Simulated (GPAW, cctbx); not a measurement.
## ZnCd3S4: deformation density and structure factors from DFT

Question: by how much does bonding change the structure factors of ZnCd3S4?

The cell is our own: ordered zincblende alloy in the eight-atom cube, 3 of 4 Zn sites given to Cd. All numbers below are calculated.

## Step 1: Find the equilibrium geometry

The density hangs on the geometry, so cell and atoms are relaxed first, with the symmetry held. The cutoff is set higher than for the density because stress converges slowly with plane waves.

Settings: GPAW 26.7.0, PBE, 650 eV, 4×4×4 k-points, Fermi–Dirac width 0.02 eV, BFGS to 0.02 eV/Å.

```text
cell
1.0
     5.817500000    0.000000000    0.000000000
     0.000000000    5.817500000    0.000000000
     0.000000000    0.000000000    5.817500000
Cd S Zn
3 4 1
Direct
0.000000000 0.000000000 0.500000000
0.000000000 0.500000000 0.000000000
0.500000000 0.000000000 0.000000000
0.250000000 0.250000000 0.750000000
0.250000000 0.750000000 0.250000000
0.750000000 0.250000000 0.250000000
0.750000000 0.750000000 0.750000000
0.500000000 0.500000000 0.500000000
```

```console
$ OMP_NUM_THREADS=1 mpirun -n 4 gpaw python run.py > gpaw.log
```

```text
BFGS:    0      -25.616455        1.006687
BFGS:    1      -25.671601        0.909941
BFGS:    2      -25.881830        0.199735
BFGS:    3      -25.890213        0.084730
...
BFGS:    6      -25.892264        0.046343
BFGS:    7      -25.893066        0.036469
BFGS:    8      -25.893308        0.013278
cell  5.7969 5.7969 5.7969  90.00 90.00 90.00
volume 194.797 A^3, largest force 0.008 eV/A, largest stress 0.01 GPa
```

After 8 steps the volume has changed by -1.1 % and the energy by -0.277 eV; the largest stress left is 0.01 GPa. It took 3.6 min on 4 cores of Arm Neoverse V2 (shared host), peak memory 1.2 GiB.

Relaxed structure: P-43m (no. 215), a = 5.7969 Å, b = 5.7969 Å, c = 5.7969 Å, α = 90.00°, β = 90.00°, γ = 90.00°.

| atom | mult. | x | y | z |
| --- | --- | --- | --- | --- |
| Cd1 | 3 | 0 | 0 | 1/2 |
| Zn1 | 1 | 1/2 | 1/2 | 1/2 |
| S1 | 4 | 0.2630 | 0.2630 | 0.7370 |

## Step 2: The all-electron density

X-rays see the whole electron density, so the PAW density is rebuilt with its core regions. Subtracting spherical free atoms from the same code cancels the cores and leaves the deformation density Δρ, the part due to bonding.

Settings: PBE, 600 eV, 4×4×4 k-points, Fermi–Dirac width 0.02 eV; primitive cell of 8 atoms.

```console
$ OMP_NUM_THREADS=1 mpirun -n 4 gpaw python run.py > gpaw.log
```

```text
|iter:   1|       0s |  -27.760893 | +0.16 |       |
|iter:   2|       2s |  -27.392282 | -0.70 | -1.12 |
|iter:   3|       3s |  -25.951676 | -0.24 | -1.17 |
...
|iter:  14|      23s |  -25.887653c| -6.75 | -6.51c|
|iter:  15|      24s |  -25.887653c| -7.20 | -6.82c|
|iter:  16|      26s |  -25.887653c| -7.50c| -6.55c|
```

```text
grid (70, 70, 70)  electrons 238.000  moved by bonding 1.853 e
deformation density beyond 0.5 A of the nuclei: max 0.121, min -0.076 e/A^3
atom        x       y       z   Voronoi charge  moment
Cd1    0.0000  0.0000  0.5000      0.362       0.00
Cd2    0.0000  0.5000  0.0000      0.362       0.00
Cd3    0.5000  0.0000  0.0000      0.362       0.00
Zn4    0.5000  0.5000  0.5000      0.299       0.00
S 5    0.2630  0.2630  0.7370     -0.346       0.00
S 6    0.2630  0.7370  0.2630     -0.346       0.00
S 7    0.7370  0.2630  0.2630     -0.346       0.00
S 8    0.7370  0.7370  0.7370     -0.346       0.00
mean inner potential of superposed free atoms 13.117 V
total magnetic moment 0.000 muB
```

Deformation density in a plane through the shortest contact of the Zn atom at the origin, in 0.01 e/Å³ (clipped at ±99); x from -1.6 to 4.0 Å, y from 2.4 down to -2.4 Å:

```text
 10   1   .   .  -2   0   0   0   0   0   0   0  -1  -1  -1  -1
  9   1   .   .  -1   1   0   0   0   0   0   0   0  -1  -1  -1
  4   2   5  10   7   3   0   0   0   0   0   0   0   0  -1  -1
  2   4   8  11   7   1  -1  -1   0   0   0   2   2   1   0   0
  0   1   2  -1  -5  -6  -4   0   2   1  -1   1   4   3   1   0
 -1  -2  -5  -6   .  -3  -6   2   8   4  -5   .   0   1   1   0
 -2  -3  -6  -2   .   .  -7   3  12   8   .   .  -7  -2   0   0
 -1  -2  -5  -5   .  -2  -6   2   8   5  -2   .   2   2   1   0
 -1  -1  -2  -5  -6  -5  -4   0   3   3   4   9  10   6   1   0
 -1  -1  -1  -2  -3  -3  -2  -1   1   2   4   7   6   1  -2  -2
  0   0  -1  -1  -1  -1  -1  -1   0   0   0  -1  -7  -6  -6  -6
  0   0   0  -1  -1  -1  -1  -1  -1  -1  -2  -6   2   .   0  -4
  0   0  -1  -1  -1  -1  -1  -1  -1  -2  -3  -4  -4   .   .   1
```

Atoms in or within 0.15 Å of the plane: Cd (3.4, -2.4), Zn (0.0, 0.0), S (2.4, 0.0), S (-0.8, 2.2) Å. Dots mark points within about 0.45 Å of a nucleus; large values next to them are atomic features.

S gains most (-0.35 e) and Cd loses most (+0.36 e); S is the most electronegative element, but the order of the others doesn't follow electronegativity. Such charges fall far short of formal ones, since overlapping free atoms already put density on their neighbours. Along the shortest contact from the Zn atom at the map's origin, Zn–S at 2.38 Å, Δρ is +0.09 e/Å³ at the midpoint and highest, +0.12, 1.48 Å from Zn (points within 0.5 Å of a nucleus left out): a bond charge, the mark of covalency, pulled towards S. At the midpoints of other shortest contacts it is +0.06 (Cd–S, 2.56 Å) e/Å³. Point values carry grid noise of about 0.01 e/Å³. The run needed 16 iterations, 34 s.

## Step 3: Structure factors

The Fourier components of Δρ, added to those of the free atoms, give the static X-ray structure factors; the Mott–Bethe relation turns them into the Fourier components V of the potential that fast electrons feel.

```text
static structure factors of the conventional cell: F in electrons, V (Mott-Bethe) in volts
   h  k  l      d  |F| table  |F| free   |F| DFT   change   |V| free  |V| DFT  change %
   0  1  0  5.7969    12.372    12.393    12.291   -0.102     0.317    0.398     25.5
   0  1  1  4.0990    16.061    16.076    16.091    0.015     0.593    0.587     -1.0
   1  1  1  3.3468   160.026   160.045   160.008   -0.037     6.788    6.747     -0.6
   0  2  0  2.8984   100.090    99.924    99.160   -0.764     2.159    2.310      7.0
   0  2  1  2.5925    18.447    18.479    18.528    0.049     0.737    0.729     -1.1
   1  2  1  2.3666    16.242    16.284    16.294    0.010     0.656    0.655     -0.2
   0  2  2  2.0495   170.911   170.685   170.580   -0.105     6.487    6.497      0.2
   1  2  2  1.9323    10.292    10.363    10.426    0.063     0.237    0.232     -2.2
   0  3  0  1.9323    22.766    22.861    22.874    0.013     0.933    0.932     -0.1
   0  3  1  1.8331    13.789    13.874    13.918    0.044     0.426    0.422     -0.8
   1  3  1  1.7478   128.214   127.944   127.834   -0.110     4.116    4.127      0.3
   2  2  2  1.6734    85.905    85.568    86.032    0.464     1.775    1.745     -1.7
   0  3  2  1.6078     3.852     3.931     4.016    0.084     0.073    0.078      7.0
   1  3  2  1.5493    12.688    12.771    12.821    0.050     0.392    0.390     -0.4
```

The largest X-ray change is -0.76 e on 020, 0.8 % of |F|. For electrons V goes as (Z − F)/g², so a change of F counts against Z − F, which is small at low angle and wherever the atoms' terms cancel: |V| of 010 moves by +25.5 % (0.32 to 0.40 V) against -0.8 % in |F|. The last three rows still change by up to 0.46 e; the table stops while the angles are still low. The tabulated Hartree–Fock atoms differ from the free DFT atoms by up to 0.34 e, so the choice of reference atom matters too.

## Step 4: Answer

Bonding moves 1.85 e in the primitive cell of ZnCd3S4 and changes the structure factors of the conventional cell in the table above by at most 0.76 e (020, 0.8 %), and among reflections above 2 % of the strongest by up to 2.1 % (032). The shortest bond, Zn–S, has Δρ = +0.09 e/Å³ at its midpoint, a covalent bond charge. Limits: static density, frozen cores, no spin–orbit coupling.

[Outputs are excerpts: Python notices, other lines and further rows are left out; steps that failed or that the build refused (PBEsol, TPSS) are not shown.]

[Logs are printed without paths, hosts, clocks, repeated set-up lines and the standing remarks that a program may print on its own settings, such as how far it seeks lower states.]
